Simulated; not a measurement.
# How the conductance of NiSi2/CaF2/NiSi2 changes with thickness, part 2 of 6

Aim: the conductance of NiSi2/CaF2/NiSi2 junctions as the barrier thickens. Both electrodes are NiSi2 fluorite(111); the barrier is CaF2 fluorite(111) (whole trilayers). In the first transport cell, after relaxation, the nearest pair of electrode and barrier is Si–F at 2.84 Å, along the normal, too long for a bond, at the lower face and Si–F at 2.84 Å, along the normal, too long for a bond, at the upper one. A gap without bonds adds to the barrier. All share a net of side 3.84 Å, which strains the lower electrode by +0.0 % and the barrier by -1.4 %, against typed lattice constants near PBE's. The first steps treat the bulk electrodes alone.

PBE DFT, plane waves, PAW files (the session's first sound run).

So far: The structure; Layer spacing of the electrode.

### 3. Relaxation

System of this step: NiSi2/CaF2/NiSi2. The cell holds 17 atoms: 6 Si, 2 Ni, 6 F and 3 Ca. Its edges and angles: a = 3.840 Å, b = 3.840 Å, c = 33.763 Å, α = 90.0°, β = 90.0°, γ = 120.0°. Vacuum lies along c.

The starting distances are typed guesses, too rough for a quantity that is exponential in distance. A short slab in vacuum serves: only the barrier and the layers next to it are taken over, and later cells can add or drop layers in the barrier's middle. The dipole correction removes the field that unlike faces would set up across the vacuum.

input.yaml

```yaml
crystal:
  lattice:
    - [3.84, 0.0, 0.0]
    - [-1.92, 3.3255375505, 0.0]
    - [0.0, 0.0, 33.7627979556]
  atoms:
    - { symbol: Si, position: [0.33333333, 0.66666667, 0.236947187] }
    - { symbol: Si, position: [0.0, 0.0, 0.2833707318] }
    - { symbol: Ni, position: [0.33333333, 0.66666667, 0.3065825041] }
    - { symbol: Si, position: [0.66666667, 0.33333333, 0.3297942765] }
    - { symbol: F, position: [0.66666667, 0.33333333, 0.3810341057] }
    - { symbol: Ca, position: [0.0, 0.0, 0.4048272846] }
    - { symbol: F, position: [0.33333333, 0.66666667, 0.4286204634] }
    - { symbol: F, position: [0.0, 0.0, 0.4762068211] }
    - { symbol: Ca, position: [0.33333333, 0.66666667, 0.5] }
    - { symbol: F, position: [0.66666667, 0.33333333, 0.5237931789] }
    - { symbol: F, position: [0.33333333, 0.66666667, 0.5713795366] }
    - { symbol: Ca, position: [0.66666667, 0.33333333, 0.5951727154] }
    - { symbol: F, position: [0.0, 0.0, 0.6189658943] }
    - { symbol: Si, position: [0.0, 0.0, 0.6702057235] }
    - { symbol: Ni, position: [0.33333333, 0.66666667, 0.6934174959] }
    - { symbol: Si, position: [0.66666667, 0.33333333, 0.7166292682] }
    - { symbol: Si, position: [0.33333333, 0.66666667, 0.763052813] }
kpoints:
  mp_grid: { grid: [8, 8, 1] }
scf:
  occupations: { method: fermi_dirac, width: 0.1 }
  max_iter: 150
hamiltonian:
  xc: pbe
efield:
  axis: 3
  dipole_correction: true
relax:
  f_tol: 0.04
  max_steps: 60
output:
  forces: true
```

The run is started by

```
dft run input.yaml --threads 8 --pin off --max-ram 24576MiB --backend cpu --events-out ev --progress --plain --runs-dir out
```

Numbers of over 12 decimals in the logs are rounded to 6 here.

The program printed:

```text
[...]
Crystal: 17 atoms, lattice volume = 431.153 Å³
Basis set: ecut = 420 eV, 8381 PW (Γ), exchange–correlation on 54×54×480 points (8 copies of the dense FFT grid, shifted against one another)
Bands: 83, of which v1, the nominal top of the filled ones, is band 66 counted from 1 (65 counted from 0)
Symmetry: 6 space group operations
k-points: 10 of 64 (time reversal used)
[...]
SCF iter   1: F=—  HF=-25809.715672 eV  |F-HF|=—  |Δ(HF+E_count)|=         —  Δρ=4.64e-3  dr2=1.92e-1  ethr=1.77e-3  p=0.000 e·Å  D=4.43e-14 V/Å  ΔV_dip=-0.00 eV  dr2_dipole=2.10e-8  V_vac-E_F(+/−)=4.62/4.62 eV  ⟨swp⟩=16.4  Hψ=5793  notcnv=0
efield: sawtooth ramp at fractional position 0.9500 (placed from the atoms, in the widest stretch of the axis that holds none; the zero of the levels goes with the place), width 0.1000; the density the first Hamiltonian is built on has a dipole p = 0.000 e·Å; the dipole correction subtracts the counter field D = 4.43e-14 V/Å, which shifts the + side's vacuum level by -0.00 eV against the − side's; the planar-averaged density in the ramp window peaks in size at 3.5e-5 e/Å³
[...]
SCF iter   2: F=—  HF=-25809.804267 eV  |F-HF|=—  |Δ(HF+E_count)|=   8.86e-2  Δρ=6.90e-3  dr2=1.54e0  ethr=1.45e-4  p=-0.000 e·Å  D=-1.32e-5 V/Å  ΔV_dip=0.00 eV  dr2_dipole=1.42e-7  V_vac-E_F(+/−)=5.07/5.07 eV  ⟨swp⟩=5.4  Hψ=2041  notcnv=0  defer=2
[...]
SCF iter   9: F=-25809.666750 eV  HF=-25809.666760 eV  |F-HF|=9.97e-6  |Δ(HF+E_count)|=   4.37e-6  Δρ=1.91e-5  dr2=1.07e-5  ethr=3.03e-8  p=-0.000 e·Å  D=-1.01e-7 V/Å  ΔV_dip=0.00 eV  dr2_dipole=4.84e-11  V_vac-E_F(+/−)=4.80/4.80 eV  ⟨swp⟩=4.1  Hψ=2566  notcnv=0
SCF 1 converged in 9 iterations: F = -25809.666750 eV  dr2 = 1.07e-5
[...]
relax step   1: F+E_penalty+E_count = -25809.66675019 eV  Δ(F+E_penalty+E_count) = +0.000e0 eV  max|allowed force component| = 3.271e0 eV/Å  Δτ_max = 0.0000 Å  (9 SCF iters, dr2 threshold 4.00e-5 eV, accepted)
[...]
SCF iter   1: F=—  HF=-25810.259265 eV  |F-HF|=—  |Δ(HF+E_count)|=         —  Δρ=6.07e-3  dr2=1.01e0  ethr=7.55e-4  p=-0.000 e·Å  D=-1.01e-7 V/Å  ΔV_dip=0.00 eV  dr2_dipole=2.11e-11  V_vac-E_F(+/−)=4.97/4.97 eV  ⟨swp⟩=1.0  Hψ=3617  notcnv=0
efield: sawtooth ramp at fractional position 0.9500 (handed on by an earlier solve), width 0.1000; the density the first Hamiltonian is built on has a dipole p = -0.000 e·Å; the dipole correction subtracts the counter field D = -1.01e-7 V/Å, which shifts the + side's vacuum level by +0.00 eV against the − side's; the planar-averaged density in the ramp window peaks in size at 5.9e-6 e/Å³
[...]
SCF iter   2: F=—  HF=-25810.269735 eV  |F-HF|=—  |Δ(HF+E_count)|=   1.05e-2  Δρ=8.17e-3  dr2=9.58e-1  ethr=7.55e-4  p=-0.000 e·Å  D=-1.63e-7 V/Å  ΔV_dip=0.00 eV  dr2_dipole=3.18e-9  V_vac-E_F(+/−)=4.88/4.88 eV  ⟨swp⟩=5.3  Hψ=2542  notcnv=0
[...]
SCF iter   6: F=-25810.142439 eV  HF=-25810.142435 eV  |F-HF|=3.44e-6  |Δ(HF+E_count)|=   7.60e-5  Δρ=9.72e-5  dr2=1.81e-5  ethr=7.58e-8  p=0.000 e·Å  D=8.54e-8 V/Å  ΔV_dip=-0.00 eV  dr2_dipole=4.99e-11  V_vac-E_F(+/−)=4.92/4.92 eV  ⟨swp⟩=3.3  Hψ=3612  notcnv=0
SCF 2 converged in 6 iterations: F = -25810.142439 eV  dr2 = 1.81e-5
[...]
relax step   2: F+E_penalty+E_count = -25810.14243872 eV  Δ(F+E_penalty+E_count) = -4.757e-1 eV  max|allowed force component| = 2.004e0 eV/Å  Δτ_max = 0.1197 Å  (6 SCF iters, dr2 threshold 1.00e-4 eV, accepted)
[...]
SCF iter   7: F=-25810.655683 eV  HF=-25810.655683 eV  |F-HF|=1.77e-7  |Δ(HF+E_count)|=   9.99e-7  Δρ=3.23e-5  dr2=3.34e-6  ethr=6.31e-8  p=0.000 e·Å  D=1.45e-7 V/Å  ΔV_dip=-0.00 eV  dr2_dipole=1.85e-12  V_vac-E_F(+/−)=4.94/4.94 eV  ⟨swp⟩=4.0  Hψ=2341  notcnv=0
SCF 3 converged in 7 iterations: F = -25810.655683 eV  dr2 = 3.34e-6
relax step   3: F+E_penalty+E_count = -25810.65568317 eV  Δ(F+E_penalty+E_count) = -5.132e-1 eV  max|allowed force component| = 7.114e-1 eV/Å  Δτ_max = 0.1729 Å  (7 SCF iters, dr2 threshold 1.00e-4 eV, accepted)
[...]
relax step   4: F+E_penalty+E_count = -25810.89356817 eV  Δ(F+E_penalty+E_count) = -2.379e-1 eV  max|allowed force component| = 3.310e-1 eV/Å  Δτ_max = 0.1934 Å  (7 SCF iters, dr2 threshold 6.38e-5 eV, accepted)
[...]
relax step   5: F+E_penalty+E_count = -25811.01195815 eV  Δ(F+E_penalty+E_count) = -1.184e-1 eV  max|allowed force component| = 2.037e-1 eV/Å  Δτ_max = 0.1938 Å  (7 SCF iters, dr2 threshold 1.38e-5 eV, accepted)
[...]
relax step   6: F+E_penalty+E_count = -25811.08730420 eV  Δ(F+E_penalty+E_count) = -7.535e-2 eV  max|allowed force component| = 1.495e-1 eV/Å  Δτ_max = 0.1948 Å  (7 SCF iters, dr2 threshold 8.98e-6 eV, accepted)
[...]
relax step   7: F+E_penalty+E_count = -25811.13462386 eV  Δ(F+E_penalty+E_count) = -4.732e-2 eV  max|allowed force component| = 6.329e-2 eV/Å  Δτ_max = 0.1931 Å  (7 SCF iters, dr2 threshold 8.46e-6 eV, accepted)
[...]
relax step   8: F+E_penalty+E_count = -25811.15810964 eV  Δ(F+E_penalty+E_count) = -2.349e-2 eV  max|allowed force component| = 5.831e-2 eV/Å  Δτ_max = 0.1935 Å  (11 SCF iters, accepted)
[...]
relax step   9: F+E_penalty+E_count = -25811.16697842 eV  Δ(F+E_penalty+E_count) = -8.869e-3 eV  max|allowed force component| = 3.644e-2 eV/Å  Δτ_max = 0.1764 Å  (10 SCF iters, accepted)
SCF iter   1: F=—  HF=-25811.170851 eV  |F-HF|=—  |Δ(HF+E_count)|=         —  Δρ=2.40e-3  dr2=3.62e-2  ethr=2.78e-4  p=-0.000 e·Å  D=-3.78e-8 V/Å  ΔV_dip=0.00 eV  dr2_dipole=3.29e-10  V_vac-E_F(+/−)=4.74/4.74 eV  ⟨swp⟩=3.8  Hψ=1757  notcnv=0  defer=49
[...]
SCF iter   8: F=-25811.167310 eV  HF=-25811.167310 eV  |F-HF|=2.12e-8  |Δ(HF+E_count)|=   4.07e-7  Δρ=5.79e-6  dr2=9.94e-8  ethr=7.58e-11  p=0.000 e·Å  D=2.61e-7 V/Å  ΔV_dip=-0.00 eV  dr2_dipole=2.48e-13  V_vac-E_F(+/−)=4.74/4.74 eV  ⟨swp⟩=5.1  Hψ=3173  notcnv=0
SCF 10 converged in 8 iterations: F = -25811.167310 eV  dr2 = 9.94e-8
relax step  10: F+E_penalty+E_count = -25811.16731028 eV  Δ(F+E_penalty+E_count) = -3.319e-4 eV  max|allowed force component| = 2.787e-2 eV/Å  Δτ_max = 0.0454 Å  (8 SCF iters, accepted)
SCF converged after 8 iterations
Free energy (F): -25811.167310 eV
[...]
Internal energy: -25811.091533 eV  (E = F + TS)
E sigma→0 (E₀):  -25811.129421 eV
Entropy (-TS):   -0.075778 eV (-4.458 meV/atom)
Fermi energy:    3.165726 eV
Dipole field:    D = 0.000001 V/Å  (p = 0.000002 e·Å, saw-weighted, corrected)
Work function:   Φ+ = 4.7386 eV   Φ− = 4.7386 eV
Levels:          The Fermi level and band energies are counted from a zero that moves with the ramp; work functions are not
[...]
--- Forces (eV/Å), atoms counted from 1 ---
  atom   1  Si     0.00000000     0.00000000    -0.00396999
  atom   2  Si    -0.00000000    -0.00000000    -0.00809877
  atom   3  Ni     0.00000000    -0.00000000    -0.00078945
  atom   4  Si    -0.00000000    -0.00000000     0.01470281
  atom   5  F      0.00000000    -0.00000000    -0.02587722
  atom   6  Ca     0.00000000     0.00000000     0.02074467
  atom   7  F      0.00000000     0.00000000     0.01196255
  atom   8  F      0.00000000    -0.00000000    -0.02786691
  atom   9  Ca     0.00000000     0.00000000     0.00045167
  atom  10  F     -0.00000000     0.00000000     0.02749888
  atom  11  F     -0.00000000    -0.00000000    -0.01182449
  atom  12  Ca    -0.00000000    -0.00000000    -0.02114553
  atom  13  F      0.00000000     0.00000000     0.02606987
  atom  14  Si     0.00000000     0.00000000    -0.01467925
  atom  15  Ni     0.00000000     0.00000000     0.00079886
  atom  16  Si     0.00000000     0.00000000     0.00809146
  atom  17  Si     0.00000000    -0.00000000     0.00394998
  max |Σ_I F_I| component: 1.91e-5 eV/Å
--- Relaxed structure (10 steps of the walk, 10 accepted, 0 SCFs on fresh bases) ---
  F+E_penalty+E_count = -25811.16731028 eV   max|allowed force component| = 2.787e-2 eV/Å
  atoms:
    - { symbol: Si, position: [0.333333, 0.666667, 0.208961] }
    - { symbol: Si, position: [-2.9241744708965764e-17, 3.918434203646861e-17, 0.245840] }
    - { symbol: Ni, position: [0.333333, 0.666667, 0.277562] }
    - { symbol: Si, position: [0.666667, 0.333333, 0.296463] }
    - { symbol: F, position: [0.666667, 0.333333, 0.380668] }
    - { symbol: Ca, position: [1.2875666211478446e-17, 3.918434203647166e-17, 0.404662] }
    - { symbol: F, position: [0.333333, 0.666667, 0.428974] }
    - { symbol: F, position: [1.2581388632270793e-17, 3.918434203647058e-17, 0.475781] }
    - { symbol: Ca, position: [0.333333, 0.666667, 0.499999] }
    - { symbol: F, position: [0.666667, 0.333333, 0.524220] }
    - { symbol: F, position: [0.333333, 0.666667, 0.571025] }
    - { symbol: Ca, position: [0.666667, 0.333333, 0.595338] }
    - { symbol: F, position: [1.3473224767782672e-17, 3.9184342036471086e-17, 0.619331] }
    - { symbol: Si, position: [5.063089960231633e-17, 3.9184342036470765e-17, 0.703537] }
    - { symbol: Ni, position: [0.333333, 0.666667, 0.722438] }
    - { symbol: Si, position: [0.666667, 0.333333, 0.754160] }
    - { symbol: Si, position: [0.333333, 0.666667, 0.791039] }
```

Run time: 53 s. Hardware: 8 threads of Arm Neoverse V2, shared host; peak memory 1.6 GiB; 6.7 min of CPU time.

The steps of the relaxation:

```
step  energy less that of the first step (eV)  largest force component (eV/Å)
   1                                   0.0000                          3.2710
   2                                  -0.4757                          2.0042
   3                                  -0.9889                          0.7114
   4                                  -1.2268                          0.3310
   5                                  -1.3452                          0.2037
   6                                  -1.4206                          0.1495
   7                                  -1.4679                          0.0633
   8                                  -1.4914                          0.0583
   9                                  -1.5002                          0.0364
  10                                  -1.5006                          0.0279
```

The run keeps the 6 symmetry operations that it works with, so distortions that break them were not tested.

The atoms that moved most (Å):

```
atom     dx     dy      dz  length
Si16  0.000  0.000   1.267   1.267
 Si2  0.000  0.000  -1.267   1.267
Si14  0.000  0.000   1.125   1.125
 Si4  0.000  0.000  -1.125   1.125
Ni15  0.000  0.000   0.980   0.980
 Ni3  0.000  0.000  -0.980   0.980
Si17  0.000  0.000   0.945   0.945
 Si1  0.000  0.000  -0.945   0.945
```

This step gave:

- free energy: -25811.1673 eV
- Fermi energy: 3.166 eV
- work function, upper face: 4.739 eV
- work function, lower face: 4.739 eV
- dipole moment: 1.71e-6 e·Å
- dipole field: 7.17e-7 V/Å

The largest force component on a free atom ends at 0.028 eV/Å. The work functions of the outer faces are 4.74 and 4.74 eV.

[end of part 2 of 6]

[Logs are printed without paths, hosts, clocks, repeated set-up lines and the standing remarks that a program may print on its own settings, such as how far it seeks lower states.]

[Hosts, paths, dates, database ids (printed as entryN), source tags and the programs' standing remarks are cut or masked in the printed files.]
